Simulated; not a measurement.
**1T-CdCl2 monolayer in a perpendicular field**

Aim: how the 1T-CdCl2 monolayer screens a field along its normal, and what the field does to its bands. A positive field points along +c.

Main program and level: unnamed code; plane-wave DFT, PBE-D3(BJ), built-in PAW (set soft_1); PAW set soft_1.

Most raw output is cut from this account.

### Step 1. Starting point

The cell holds 3 atoms: 2 Cl and 1 Cd. Its edges and angles: a = 3.910 Å, b = 3.910 Å, c = 34.589 Å, α = 90.0°, β = 90.0°, γ = 120.0°. Vacuum lies along c.

### Step 2. Relaxation

The starting cell is a guess, so the in-plane lattice and the atoms are relaxed first, with the slab cut off from its images along the normal.

File input.yaml:

```yaml
crystal:
  lattice:
    - [3.91, 0.0, 0.0]
    - [-1.955, 3.3861593288, 0.0]
    - [0.0, 0.0, 34.5888543835]
  atoms:
    - { symbol: Cl, position: [0.6666666667, 0.3333333333, 0.4741411733] }
    - { symbol: Cd, position: [0.0, 0.0, 0.5] }
    - { symbol: Cl, position: [0.3333333333, 0.6666666667, 0.5258588267] }
  periodic: [true, true, false]
kpoints:
  mp_grid: { grid: [12, 12, 1] }
hamiltonian:
  xc: pbe
  dispersion: d3bj
  pseudopotentials: { kind: paw, paw: { folder: soft_1 } }
scf:
  occupations: { method: fermi_dirac, width: 0.05 }
  convergence: { dr2_threshold: 1.0e-09 }
relax:
  f_tol: 0.004
  max_steps: 90
  cell: {}
output:
  write_potential: true
  write_density: true
  volumetric_format: npy
```

Run with:

```
> dft run input.yaml --threads 2 --pin off --max-ram 3072MiB --backend cpu --events-out ev --progress --plain --runs-dir out
```

Wall time 74 s (2 threads of Arm Neoverse N1, shared host); peak memory 0.66 GiB.

Relaxation path:

| step | energy less that of the first step (eV) | largest force component (eV/Å) | volume (Å³) |
| --- | --- | --- | --- |
| 1 | 0.0000 | 3.9479 | 457.95 |
| 2 | -1.3165 | 2.0484 | 465.85 |
| 3 | -1.8381 | 0.7161 | 464.13 |
| 4 | -1.9290 | 0.1333 | 456.72 |
| 5 | -1.9356 | 0.0287 | 452.61 |
| 6 | -1.9388 | 0.0238 | 445.80 |
| 7 | -1.9391 | 0.0082 | 443.94 |
| 8 | -1.9391 | 0.0001 | 443.75 |
| 9* | -1.9388 | 0.0000 | 443.75 |

Relaxation steps marked * repeat the geometry before them on a plane-wave basis chosen anew for their cell, so energy and pressure can jump there.

The run keeps the 12 symmetry operations that it works with, so distortions that break them were not tested.

| cell as run | before | after | change |
| --- | --- | --- | --- |
| a (Å) | 3.910 | 3.849 | -1.6 % |
| b (Å) | 3.910 | 3.849 | -1.6 % |

The atoms that moved most (Å, along periodic axes as changes of fractional coordinates times the final cell, across vacuum about the mean position):

| atom | dx | dy | dz | length |
| --- | --- | --- | --- | --- |
| Cl1 | 0.000 | 0.000 | -0.561 | 0.561 |
| Cl3 | 0.000 | 0.000 | 0.561 | 0.561 |

The relaxed structure:

```cif
data_structure
_symmetry_space_group_name_H-M 'P 1'
_symmetry_Int_Tables_number 1
_cell_length_a 3.8489
_cell_length_b 3.8489
_cell_length_c 34.5889
_cell_angle_alpha 90.000
_cell_angle_beta 90.000
_cell_angle_gamma 120.000
_cell_volume 443.75
loop_
_atom_site_label
_atom_site_type_symbol
_atom_site_fract_x
_atom_site_fract_y
_atom_site_fract_z
_atom_site_occupancy
Cl1 Cl 0.66667 0.33333 0.45792 1
Cd2 Cd 0.00000 0.00000 0.50000 1
Cl3 Cl 0.33333 0.66667 0.54208 1
```

This step gave:

```yaml
gap_on_the_k_mesh: 3.964 eV
```

The lattice constant a goes from 3.910 to 3.849 Å.

### Step 3. Single point, field 0

A sawtooth potential applies the field, turning back in the middle of the vacuum. With the dipole correction the typed value is the field outside the slab. The induced dipole is small, so the SCF threshold is tight.

The cell differs from the one that the last finished run ended in (c 34.589 → 20.911 Å).

File input.yaml:

```yaml
crystal:
  lattice:
    - [3.8488732766, 0.0, 0.0]
    - [-1.9244366383, 3.3332220335, 0.0]
    - [0.0, 0.0, 20.9110019309]
  atoms:
    - { symbol: Cl, position: [0.6666666667, 0.3333333333, 0.4303954459] }
    - { symbol: Cd, position: [0.0, 0.0, 0.5] }
    - { symbol: Cl, position: [0.3333333333, 0.6666666667, 0.5696045541] }
kpoints:
  mp_grid: { grid: [12, 12, 1] }
  band_path:
    path: [[0, 0, 0], [0.5, 0, 0], [0.33333333, 0.33333333, 0], [0, 0, 0]]
    npoints: 16
hamiltonian:
  xc: pbe
  dispersion: d3bj
  pseudopotentials: { kind: paw, paw: { folder: soft_1 } }
scf:
  occupations: { method: fermi_dirac, width: 0.02585 }
  convergence: { dr2_threshold: 1.0e-10 }
efield:
  axis: 3
  dipole_correction: true
  ramp_position: 0.97
  ramp_width: 0.06
  amplitude: 0
output:
  dos: { projected: true, e_range: [-6, 5] }
  write_potential: true
  write_density: true
  volumetric_format: npy
  elf: true
```

Run time: 19 s. Hardware: 2 threads; peak memory 0.49 GiB; 38 s of CPU time.

This step gave:

```yaml
dipole_along_the_normal: 3.23e-7 e·Å
gap_along_the_path: 3.964 eV
smallest_direct_gap_along_the_path: 3.964 eV
ionisation_energy_upper_face: 7.990 eV
electron_affinity_upper_face: 4.026 eV
gap_the_smaller_of_path_and_mesh: 3.964 eV
```

Running mean over a fixed 2.8 Å (it still follows the layers) of the planar mean; the ramp of the sawtooth is left out. The electron's electrostatic potential energy less the Fermi level by z:

z (Å), electron's electrostatic potential energy less the Fermi level (eV) and a bar from the least value:
```
     2.90       5.98 ##############################
     3.34       5.98 ##############################
     3.78       5.98 ##############################
     4.07       5.98 ##############################
     4.50       5.98 ##############################
     4.94       5.98 ##############################
     5.37       5.97 ##############################
     5.81       5.97 ##############################
     6.10       5.95 ##############################
     6.53       5.88 ##############################
     6.97       5.53 #############################
     7.41       4.44 #########################
     7.84       2.90 #####################
     8.28       1.37 ################
     8.57       0.39 #############
     9.00      -1.25 ########
     9.44      -2.88 ####
     9.87      -3.82 #
    10.31      -4.05 
    10.60      -4.05 
    11.04      -3.82 #
    11.47      -2.88 ####
    11.91      -1.25 ########
    12.34       0.39 #############
    12.63       1.37 ################
    13.07       2.90 #####################
    13.51       4.44 #########################
    13.94       5.53 #############################
    14.38       5.88 ##############################
    14.81       5.95 ##############################
    15.10       5.97 ##############################
    15.54       5.97 ##############################
    15.97       5.98 ##############################
    16.41       5.98 ##############################
    16.84       5.98 ##############################
    17.14       5.98 ##############################
    17.57       5.98 ##############################
    18.01       5.98 ##############################
```

The density of states has structure finer than the step of the table below, so its rows give means over 0.25 eV, whole bins alone (the curve runs from -6 to 3.95 eV). Peaks (eV: height): -5.120: 12.9, -4.130: 4.57, -3.240: 10.6, -2.360: 15.5, -2.170: 19.6, 2.990: 5.37.

Density of states against energy, zero at the Fermi level of the run, which the smearing sets inside the gap; means over each step:

| energy (eV) | density of states (states/eV a cell) |
| --- | --- |
| -5.50 | 0 |
| -5.25 | 0.645 |
| -5.00 | 4.66 |
| -4.75 | 2.12 |
| -4.50 | 1.12 |
| -4.25 | 2.30 |
| -4.00 | 2.22 |
| -3.75 | 2.37 |
| -3.50 | 3.74 |
| -3.25 | 5.71 |
| -3.00 | 3.29 |
| -2.75 | 2.61 |
| -2.50 | 2.44 |
| -2.25 | 11.2 |
| -2.00 | 2.92 |
| -1.75 | 0 |
| -1.50 | 0 |
| -1.25 | 0 |
| -1.00 | 0 |
| -0.75 | 0 |
| -0.50 | 0 |
| -0.25 | 0 |
| 0.00 | 0 |
| 0.25 | 0 |
| 0.50 | 0 |
| 0.75 | 0 |
| 1.00 | 0 |
| 1.25 | 0 |
| 1.50 | 0 |
| 1.75 | 0 |
| 2.00 | 0.146 |
| 2.25 | 0.333 |
| 2.50 | 0.451 |
| 2.75 | 1.08 |
| 3.00 | 3.97 |
| 3.25 | 2.02 |
| 3.50 | 0 |

Projected DOS per atom over height of the atomic layer and energy from the Fermi level. Layers: Cl Cd Cl from below.

Values in states/eV, 22 rows by 3 columns, each cell a mean:
```
0.00 0.00 0.00
0.23 0.93 0.23
0.39 1.48 0.39
0.07 0.25 0.07
0.02 0.07 0.02
0.00 0.00 0.00
0.00 0.00 0.00
0.00 0.00 0.00
0.00 0.00 0.00
0.00 0.00 0.00
0.00 0.00 0.00
0.00 0.00 0.00
0.00 0.00 0.00
3.56 0.43 3.56
1.44 0.08 1.44
1.96 0.06 1.96
1.78 0.06 1.78
1.08 0.06 1.08
0.75 0.08 0.75
1.07 0.85 1.07
0.39 0.37 0.39
0.00 0.00 0.00
```
Columns: height of the atomic layer (Å) from 9 to 11.9; rows upwards: energy from the Fermi level (eV) from -5.96 to 3.94.

The electronic bands at the labelled points (eV, zero at the Fermi level of the run, which the smearing sets inside the gap):

| point | band 14 | band 15 | band 16 | band 17 | band 18 | band 19 | band 20 | band 21 |
| --- | --- | --- | --- | --- | --- | --- | --- | --- |
| Γ | -2.55 | -2.55 | -2.01 | -2.01 | 1.95 | 4.26 | 5.71 | 5.73 |
| halfway | -2.95 | -2.91 | -2.41 | -2.06 | 2.90 | 5.17 | 6.20 | 6.47 |
| M | -3.36 | -3.24 | -2.19 | -2.08 | 2.80 | 5.06 | 7.31 | 7.42 |
| halfway | -3.67 | -3.32 | -2.30 | -2.19 | 3.10 | 5.68 | 7.03 | 7.63 |
| K | -3.98 | -3.68 | -2.31 | -2.31 | 3.33 | 6.50 | 6.50 | 7.74 |
| halfway | -3.44 | -2.78 | -2.33 | -2.25 | 3.08 | 5.77 | 5.93 | 6.75 |
| Γ | -2.55 | -2.55 | -2.01 | -2.01 | 1.95 | 4.26 | 5.71 | 5.73 |

Electrostatic potential energy in the ca plane at fractional y = 0.000, with atoms of Cd within 0.2 Å of it. With pseudopotentials it is smooth inside the atoms' cores, unlike the true potential.

Ten even steps from '0' (-25 eV) to '9' (3 eV), each cell a mean:
```
99999999999999999999850000168999999999999999
99999999999999999999873000478999999999999999
99999999999999999999887545789999999999999999
99999999999999999998888888888999999999999999
99999999999999999998888888888899999999999999
99999999999999999998888888888899999999999999
99999999999999999999888777888999999999999999
99999999999999999999875212688999999999999999
99999999999999999999861000268999999999999999
99999999999999999999850000058999999999999999
```
Columns run along c (16.0 Å, from fractional 0.08 to 0.85 of the cell; values clipped at the 3rd and 97th percentile), rows up along a (3.8 Å). Atoms in or near the plane, at fractional coordinates: Cd at (0.50, 0.00).

Valence density in the ca plane at fractional y = 0.000, with atoms of Cd within 0.2 Å of it. It is the smooth field of the valence electrons, not physical close to the nuclei.

Ten steps, logarithmic in the rise over the least value, from '0' (0 e/Å³) to '9' (24 e/Å³), each cell a mean:
```
00000000000000000000025898410000000000000000
00000000000000000000013565210000000000000000
00000000000000000000011121110000000000000000
00000000000000000001111000111100000000000000
00000000000000000001111000111100000000000000
00000000000000000001111000111100000000000000
00000000000000000000111111111000000000000000
00000000000000000000012343110000000000000000
00000000000000000000014786310000000000000000
00000000000000000000026898510000000000000000
```
Columns run along c (16.0 Å, from fractional 0.08 to 0.85 of the cell), rows up along a (3.8 Å). Atoms in or near the plane, at fractional coordinates: Cd at (0.50, 0.00).

ELF in the ca plane at fractional y = 0.000, with atoms of Cd within 0.2 Å of it. It is the smooth field of the valence electrons, not physical close to the nuclei.

Ten even steps from '0' (0.00) to '9' (0.94), each cell a mean:
```
00000000000000000000013686310000000000000000
00000000000000000001112343211100000000000000
00000000000000000134321111123431000000000000
00000000000000002457753101367653100000000000
00000000000000012567874101578764210000000000
00000000000000012467764101477764200000000000
00000000000000001245541111245542100000000000
00000000000000000012211232112210000000000000
00000000000000000000013464210000000000000000
00000000000000000000024797310000000000000000
```
Columns run along c (16.0 Å, from fractional 0.08 to 0.85 of the cell), rows up along a (3.8 Å). Atoms in or near the plane, at fractional coordinates: Cd at (0.50, 0.00).

The gap is 3.96 eV, with the valence edge 7.99 eV and the conduction edge 4.03 eV under the upper vacuum level.

### Step 4. Atoms held, field 0.1 V/Å

input.yaml, as its differences from that of step 3:

```diff
@@ -24,7 +24,6 @@
   dipole_correction: true
-  ramp_position: 0.97
-  ramp_width: 0.06
-  amplitude: 0
+  ramp_position: 0.9388
+  ramp_width: 0.1224
+  amplitude: 0.1
 output:
-  dos: { projected: true, e_range: [-6, 5] }
   write_potential: true
@@ -32,2 +31 @@
   volumetric_format: npy
-  elf: true
```

Run time: 18 s. Hardware: 2 threads; peak memory 0.45 GiB; 36 s of CPU time.

The dipole is 0.0284 e·Å, and the gap 3.962 eV.

### Step 5. Atoms held, field -0.1 V/Å

input.yaml, as its differences from that of step 4:

```diff
@@ -26,3 +26,3 @@
   ramp_width: 0.1224
-  amplitude: 0.1
+  amplitude: -0.1
 output:
```

It took 19 s on 2 threads; peak memory 0.44 GiB.

The dipole is -0.0284 e·Å, and the gap 3.962 eV.

### Step 6. Response, atoms held

This step: plane-wave DFT, PBE-D3(BJ), built-in PAW (set soft_1); response to a field along the normal, atoms held; PAW set soft_1.

The dipoles give the slope, and the difference of two potentials shows where the field is screened.

This step gave:

* equivalent conductor thickness p/(ε₀AE): 4.002 Å
* distance between the outer atoms: 2.911 Å

Dipole of the cell against applied field:

| applied field (V/Å) | dipole of the cell (e·Å) |
| --- | --- |
| -0.1000 | -0.0284 |
| 0.0000 | 3.2e-7 |
| 0.1000 | 0.0284 |

Local field over the applied field, running mean. From the potentials at -0.1 and 0.1 V/Å; running mean over 2.5 Å. Table of local field over applied field by z:

z (Å), local field over applied field and a bar from the least value:
```
     4.07      1.000 ##############################
     4.50      1.000 ##############################
     4.94      0.999 ##############################
     5.37      0.997 ##############################
     5.81      0.991 ##############################
     6.24      0.975 #############################
     6.68      0.935 ############################
     7.12      0.854 #########################
     7.55      0.734 ####################
     7.99      0.596 ###############
     8.42      0.457 ##########
     8.86      0.338 #####
     9.29      0.255 ##
     9.73      0.213 #
    10.17      0.198 
    10.75      0.198 
    11.18      0.213 #
    11.62      0.255 ##
    12.05      0.338 #####
    12.49      0.457 ##########
    12.92      0.596 ###############
    13.36      0.734 ####################
    13.80      0.854 #########################
    14.23      0.935 ############################
    14.67      0.975 #############################
    15.10      0.991 ##############################
    15.54      0.997 ##############################
    15.97      0.999 ##############################
    16.41      1.000 ##############################
    16.84      1.000 ##############################
```

Electrons, planar mean, per unit field. Induced electron density against z:

z (Å), induced electron density (e/Å³ per V/Å) and a bar from the least value:
```
     4.07    0.00000 ###############
     4.36    0.00000 ###############
     4.79    0.00000 ###############
     5.08    0.00001 ###############
     5.52    0.00002 ###############
     5.81    0.00003 ###############
     6.10    0.00007 ###############
     6.53    0.00021 ################
     6.83    0.00042 #################
     7.12    0.00078 ##################
     7.55    0.00183 #######################
     7.84    0.00283 ###########################
     8.28    0.00341 ##############################
     8.57    0.00229 #########################
     8.86    0.00119 ####################
     9.29    0.00034 #################
     9.58   -0.00045 #############
     9.87   -0.00085 ###########
    10.31   -0.00031 ##############
    10.60    0.00031 ################
    11.04    0.00085 ###################
    11.33    0.00045 #################
    11.62   -0.00034 #############
    12.05   -0.00119 ##########
    12.34   -0.00229 #####
    12.63   -0.00341 
    13.07   -0.00283 ###
    13.36   -0.00183 #######
    13.80   -0.00078 ############
    14.09   -0.00042 #############
    14.38   -0.00021 ##############
    14.81   -0.00007 ###############
    15.10   -0.00003 ###############
    15.39   -0.00002 ###############
    15.83   -0.00001 ###############
    16.12    0.00000 ###############
    16.55    0.00000 ###############
    16.84    0.00000 ###############
```

The smaller of the gaps on the path and on the k-mesh, counted as 0 under 0.03 eV; in a wide-gap layer a fall can come from a state in the tilted vacuum. The gap stays at 3.96 eV for applied field from -0.1 to 0.1 V/Å.

By hand: between -0.1 and 0.1 V/Å the dipole changes by 0.05675 e·Å, a slope of 0.2837 e·Å²/V. A perfect conductor of thickness t has p = ε₀AEt, so t = 180.95 × 0.2837 / 12.829 = 4.00 Å (e/ε₀ = 180.95 V·Å, A in Å²).

The induced dipole is that of a conductor 4.00 Å thick.

### Step 7. Summary of results

| Quantity | Value |
| --- | --- |
| gap without field | 3.96 eV |
| ionisation energy, upper face | 7.99 eV |
| electron affinity, upper face | 4.03 eV |
| equivalent conductor thickness, atoms held | 4.00 Å |

**Reading.** The induced dipole equals that of a perfect conductor 4.00 Å thick, while the outer atoms lie 2.91 Å apart; an out-of-plane ε follows only once a thickness t is chosen, by 1 − 1/ε = 4.00 Å / t. The gap stays within 0.01 eV of 3.96 eV over the fields run, up to 0.1 V/Å in size. Semilocal functionals give gaps that are too small, and excitons are not included. Spin-orbit coupling is left out, which matters for the bands of elements this heavy.

[Logs are printed without paths, hosts, clocks, repeated set-up lines and the standing remarks that a program may print on its own settings, such as how far it seeks lower states.]

[Hosts, paths, dates, database ids (printed as entryN), source tags and the programs' standing remarks are cut or masked in the printed files.]

[Maps of the electrostatic potential energy from the program leave out the sawtooth potential of an applied field or a dipole correction, so their vacuum need not be flat; planar profiles and work functions include it.]

[The density of states shown here was stored with 400 of the rows of the run's finer table, so its peaks can read low, often by over a quarter, or be missed, and its means over a window can be off by a tenth or more.]
